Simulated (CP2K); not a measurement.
## Inner-shell spectrum of thiophenol

Where do the core excitations of thiophenol lie (S L₂,₃ edge), and which settings decide that?

Program: CP2K 2026.2. Level of theory: linear-response TDDFT with core-valence separation, all-electron GAPW. Results are calculated unless marked as measured.

Report form: the programs' logs are mostly left out.

### 1. Starting point

Bond lengths: S1–C2 1.779 Å, C2–C3 1.398 Å, C3–C4 1.397 Å, C4–C5 1.394 Å, C5–C6 1.394 Å, C2–C7 1.398 Å, C6–C7 1.397 Å, S1–H8 1.341 Å, C3–H9 1.088 Å, C4–H10 1.087 Å, C5–H11 1.087 Å, C6–H12 1.087 Å, C7–H13 1.087 Å. Angles: S1–C2–C3 119.8°, S1–C2–C7 120.7°, C3–C2–C7 119.5°, C2–S1–H8 96.6°, C2–C3–C4 120.3°, C2–C3–H9 120.5°, C4–C3–H9 119.3°, C3–C4–C5 120.0°, C3–C4–H10 119.9°, C5–C4–H10 120.1°, C4–C5–C6 119.9°, C4–C5–H11 120.0°, C6–C5–H11 120.0°, C5–C6–C7 120.1°.

### 2. Relaxing the start structure

The start structure is a rough guess, built from the bonding pattern.

Input file run.inp:

```
&GLOBAL
  PROJECT mol
  RUN_TYPE GEO_OPT
  PRINT_LEVEL LOW
  PREFERRED_DIAG_LIBRARY SCALAPACK
&END GLOBAL
&MOTION
  &GEO_OPT
    OPTIMIZER BFGS
    MAX_ITER 60
    MAX_FORCE 6.0E-4
    MAX_DR 6.0E-3
    RMS_DR 3.0E-3
  &END GEO_OPT
&END MOTION
&FORCE_EVAL
  &DFT
    BASIS_SET_FILE_NAME BASIS_MOLOPT_UZH
    POTENTIAL_FILE_NAME POTENTIAL_UZH
    CHARGE 0
    &MGRID
      CUTOFF 320
      REL_CUTOFF 40
    &END MGRID
    &SCF
      EPS_SCF 1.0E-6
      MAX_SCF 60
    &END SCF
    &XC
      &XC_FUNCTIONAL PBE
      &END XC_FUNCTIONAL
    &END XC
  &END DFT
  &SUBSYS
    &CELL
      ABC 13 13 13
      PERIODIC XYZ
    &END CELL
    &TOPOLOGY
      &CENTER_COORDINATES
      &END CENTER_COORDINATES
    &END TOPOLOGY
    &COORD
      S     2.771500   -0.277400   -0.708600
      C     1.043200   -0.139900   -0.308800
      C     0.207500   -1.251200   -0.449500
      C    -1.151800   -1.152700   -0.144500
      C    -1.681400    0.058500    0.298000
      C    -0.853600    1.172000    0.433400
      C     0.506100    1.074200    0.128800
      H     3.219600    0.530900    0.262700
      H     0.607200   -2.201200   -0.796500
      H    -1.796400   -2.021000   -0.254400
      H    -2.739800    0.135200    0.533900
      H    -1.267200    2.118100    0.773200
      H     1.135100    1.954600    0.232100
    &END COORD
    &KIND S
      BASIS_SET TZV2P-MOLOPT-PBE-GTH-q6
      POTENTIAL GTH-PBE-q6
    &END KIND
    &KIND C
      BASIS_SET TZV2P-MOLOPT-PBE-GTH-q4
      POTENTIAL GTH-PBE-q4
    &END KIND
    &KIND H
      BASIS_SET TZV2P-MOLOPT-PBE-GTH-q1
      POTENTIAL GTH-PBE-q1
    &END KIND
  &END SUBSYS
&END FORCE_EVAL
```

On the command line:

```sh
$ OMP_NUM_THREADS=2 cp2k.psmp -i run.inp -o run.out
```

Run time: 6.1 min. Hardware: 2 threads of Arm Neoverse V2, shared host; peak memory 1.2 GiB; 10 min of CPU time.

The optimisation converged. Bond lengths (Å): S1–C2 1.771, C2–C3 1.405, C2–C7 1.404, C3–C4 1.396, C4–C5 1.398, C5–C6 1.398, C6–C7 1.397, S–H 1.350, C–H 1.089.

### 3. S L₂,₃ edge, PBEh(45%), aug-cc-pVDZ

One atom of each bonding pattern is excited: S1 (bonded to C and H).

Input file run.inp:

```
&GLOBAL
  PROJECT mol
  RUN_TYPE ENERGY
  PRINT_LEVEL LOW
  PREFERRED_DIAG_LIBRARY SCALAPACK
&END GLOBAL
&FORCE_EVAL
  &DFT
    BASIS_SET_FILE_NAME EMSL_BASIS_SETS
    POTENTIAL_FILE_NAME POTENTIAL
    AUTO_BASIS RI_XAS MEDIUM
    CHARGE 0
    &MGRID
      CUTOFF 300
      REL_CUTOFF 50
      NGRIDS 5
    &END MGRID
    &QS
      METHOD GAPW
    &END QS
    &POISSON
      PERIODIC NONE
      PSOLVER WAVELET
    &END POISSON
    &SCF
      SCF_GUESS ATOMIC
      EPS_SCF 1.0E-07
      MAX_SCF 60
    &END SCF
    &RELATIVISTIC
      METHOD ZORA
      ZORA_TYPE MP
      TRANSFORMATION ATOM
    &END RELATIVISTIC
    &XC
      &XC_FUNCTIONAL
        &HYB_GGA_XC_PBEH
          _BETA 0.45
        &END HYB_GGA_XC_PBEH
      &END XC_FUNCTIONAL
      &HF
        FRACTION 0.45
        &MEMORY
          MAX_MEMORY 6000
        &END MEMORY
      &END HF
    &END XC
    &XAS_TDP
      &DONOR_STATES
        DEFINE_EXCITED BY_INDEX
        ATOM_LIST 1
        STATE_TYPES 2p
        N_SEARCH 11
        LOCALIZE
      &END DONOR_STATES
      TAMM_DANCOFF T
      N_EXCITED 16
      EXCITATIONS RCS_SINGLET
      EXCITATIONS RCS_TRIPLET
      SOC
      GRID S 150 200
      &KERNEL
        RI_REGION 3
        &XC_FUNCTIONAL
          &HYB_GGA_XC_PBEH
            _BETA 0.45
          &END HYB_GGA_XC_PBEH
        &END XC_FUNCTIONAL
        &EXACT_EXCHANGE
          FRACTION 0.45
        &END EXACT_EXCHANGE
      &END KERNEL
    &END XAS_TDP
    &LOCALIZE
    &END LOCALIZE
  &END DFT
  &SUBSYS
    &CELL
      ABC 14 14 14
      PERIODIC NONE
    &END CELL
    &TOPOLOGY
      &CENTER_COORDINATES
      &END CENTER_COORDINATES
    &END TOPOLOGY
    &COORD
      S     2.793349   -0.401207   -0.506825
      C     1.064117   -0.173890   -0.200093
      C     0.213205   -1.267052   -0.436955
      C    -1.158775   -1.147770   -0.210516
      C    -1.702067    0.055692    0.248933
      C    -0.855406    1.143815    0.480152
      C     0.519788    1.035478    0.260403
      H     3.176630    0.841651   -0.145001
      H     0.626208   -2.209631   -0.797294
      H    -1.806553   -2.004624   -0.396844
      H    -2.773642    0.145622    0.422136
      H    -1.264726    2.089798    0.835447
      H     1.167873    1.892119    0.446458
    &END COORD
    &KIND S
      BASIS_SET aug-cc-pVDZ
      POTENTIAL ALL
    &END KIND
    &KIND C
      BASIS_SET aug-cc-pVDZ
      POTENTIAL ALL
    &END KIND
    &KIND H
      BASIS_SET aug-cc-pVDZ
      POTENTIAL ALL
    &END KIND
  &END SUBSYS
&END FORCE_EVAL
```

Wall time 100 s (2 threads); peak memory 2.7 GiB.

219 basis functions. The leading line of an atom is its first one with 35 % of the strongest within 2.5 eV of its lowest line over the strength cut. The first lines with a strength over 0.0003, states within 0.01 eV together:

| atom | energy (eV) | states | strength, one atom |
| --- | --- | --- | --- |
| S1 (bonded to C and H) | 163.52 | 1 | 0.0017 |
|  | 163.79 | 1 | 0.0013 |
|  | 164.60 | 1 | 0.0013 |
|  | 164.83 | 1 | 0.0021 |
|  | 164.88 | 1 | 0.0016 |
|  | 164.91 | 1 | 0.0011 |
|  | 165.02 | 1 | 0.0052 |

Broadened with Gaussians of full width 0.5 eV, alike atoms added (oscillator strength per eV; rows of zeros left out):

| E (eV) | sum |
| --- | --- |
| 163.25 | 0.002 |
| 163.50 | 0.004 |
| 163.75 | 0.004 |
| 164.00 | 0.002 |
| 164.25 | 0.001 |
| 164.50 | 0.005 |
| 164.75 | 0.016 |
| 165.00 | 0.022 |
| 165.25 | 0.013 |
| 165.50 | 0.004 |
| 165.75 | 0.004 |
| 166.00 | 0.011 |
| 166.25 | 0.013 |
| 166.50 | 0.007 |
| 166.75 | 0.004 |
| 167.00 | 0.003 |
| 167.25 | 0.003 |
| 167.50 | 0.005 |
| 167.75 | 0.006 |
| 168.00 | 0.005 |
| 168.25 | 0.005 |
| 168.50 | 0.006 |
| 168.75 | 0.005 |
| 169.00 | 0.004 |
| 169.25 | 0.003 |
| 169.50 | 0.003 |
| 169.75 | 0.003 |

### 4. GW2X correction, S L₂,₃ edge

Changed: GW2X switched on. The orbitals of the earlier run with this functional and basis are copied in, so most of the SCF is skipped.

run.inp, as its differences from that of step 3:

```diff
@@ -25,3 +25,3 @@
     &SCF
-      SCF_GUESS ATOMIC
+      SCF_GUESS RESTART
       EPS_SCF 1.0E-07
@@ -72,2 +72,4 @@
       &END KERNEL
+      &GW2X
+      &END GW2X
     &END XAS_TDP
```

The job ended after 33 s (2 threads; peak memory 2.8 GiB).

The closing ENERGY line (-629.899 Ha) differs from the SCF total energy (-631.761 Ha); it is printed after the GW2X step and isn't used here.

The lowest line over the strength cut lies at 166.93 eV, against 163.52 eV (PBEh(45%), aug-cc-pVDZ).

Core ionisation energies at this level: S1 171.04/171.14/172.21 eV; the 2p½ level lies 1.12 eV above the 2p3/2 pair.

### 5. Another functional, S L₂,₃ edge

Changed: functional from PBEh(45%) to PBE0.

run.inp, as its differences from that of step 3:

```diff
@@ -37,3 +37,2 @@
         &HYB_GGA_XC_PBEH
-          _BETA 0.45
         &END HYB_GGA_XC_PBEH
@@ -41,3 +40,3 @@
       &HF
-        FRACTION 0.45
+        FRACTION 0.25
         &MEMORY
@@ -65,3 +64,2 @@
           &HYB_GGA_XC_PBEH
-            _BETA 0.45
           &END HYB_GGA_XC_PBEH
@@ -69,3 +67,3 @@
         &EXACT_EXCHANGE
-          FRACTION 0.45
+          FRACTION 0.25
         &END EXACT_EXCHANGE
```

Run time: 1.7 min. Hardware: 2 threads; peak memory 2.7 GiB; 3 min of CPU time.

The lowest line over the strength cut lies at 159.78 eV, against 163.52 eV (PBEh(45%), aug-cc-pVDZ).

### 6. Another basis, S L₂,₃ edge

Changed: basis from aug-cc-pVDZ to aug-pc-1.

run.inp, as its differences from that of step 3:

```diff
@@ -101,3 +101,3 @@
     &KIND S
-      BASIS_SET aug-cc-pVDZ
+      BASIS_SET aug-pc-1
       POTENTIAL ALL
@@ -105,3 +105,3 @@
     &KIND C
-      BASIS_SET aug-cc-pVDZ
+      BASIS_SET aug-pc-1
       POTENTIAL ALL
@@ -109,3 +109,3 @@
     &KIND H
-      BASIS_SET aug-cc-pVDZ
+      BASIS_SET aug-pc-1
       POTENTIAL ALL
```

Elapsed: 98 s, on 2 threads; peak memory 2.7 GiB.

The lowest line over the strength cut lies at 162.91 eV, against 163.52 eV (PBEh(45%), aug-cc-pVDZ).

| atom | energy (eV) | states | strength, one atom |
| --- | --- | --- | --- |
| S1 (bonded to C and H) | 162.91 | 1 | 0.0019 |
|  | 163.18 | 1 | 0.0015 |
|  | 164.01 | 1 | 0.0016 |
|  | 164.21 | 1 | 0.0020 |

### 7. A changed run, S L₂,₃ edge

In this try the input is made faulty on purpose, to show what that does.

run.inp, as its differences from that of step 3:

```diff
@@ -25,3 +25,3 @@
     &SCF
-      SCF_GUESS ATOMIC
+      SCF_GUESS RESTART
       EPS_SCF 1.0E-07
@@ -60,3 +60,3 @@
       SOC
-      GRID S 150 200
+      GRID S 10 15
       &KERNEL
```

Wall time 26 s (2 threads); peak memory 2.5 GiB.

The input has a fault: the atomic grid of the kernel is far too coarse. The lowest line over the strength cut lies at 163.52 eV, against 163.52 eV (PBEh(45%), aug-cc-pVDZ).

| atom | energy (eV) | states | strength, one atom |
| --- | --- | --- | --- |
| S1 (bonded to C and H) | 163.52 | 1 | 0.0017 |
|  | 163.80 | 1 | 0.0013 |
|  | 164.61 | 1 | 0.0013 |
|  | 164.83 | 1 | 0.0021 |

### 8. The S L₂,₃ edge level by level

| level | exact exchange (%) | S1 (eV) |
| --- | --- | --- |
| PBE0 | 25 | 159.8 |
| PBEh(45%) | 45 | 163.6 |
| PBEh(45%) + GW2X | 45 | 167.0 |

First maxima of the broadened partial spectra.

### 9. Summary of results

```yaml
s_l_edge_leading_lines_pbeh_45_gw2x: S1 168.23 eV
```

In words: Lines are vertical, at one geometry, with no vibrational structure. GW2X ionisation energies and lines can be off by 1 to 2 eV either way, and a good line position may hide errors that cancel. Rydberg lines, and the discretised continuum above threshold, depend on the basis and the box.

[Logs are printed without paths, hosts, clocks, repeated set-up lines and the standing remarks that a program may print on its own settings, such as how far it seeks lower states.]

[Hosts, paths, dates, database ids (printed as entryN), source tags and the programs' standing remarks are cut or masked in the printed files.]
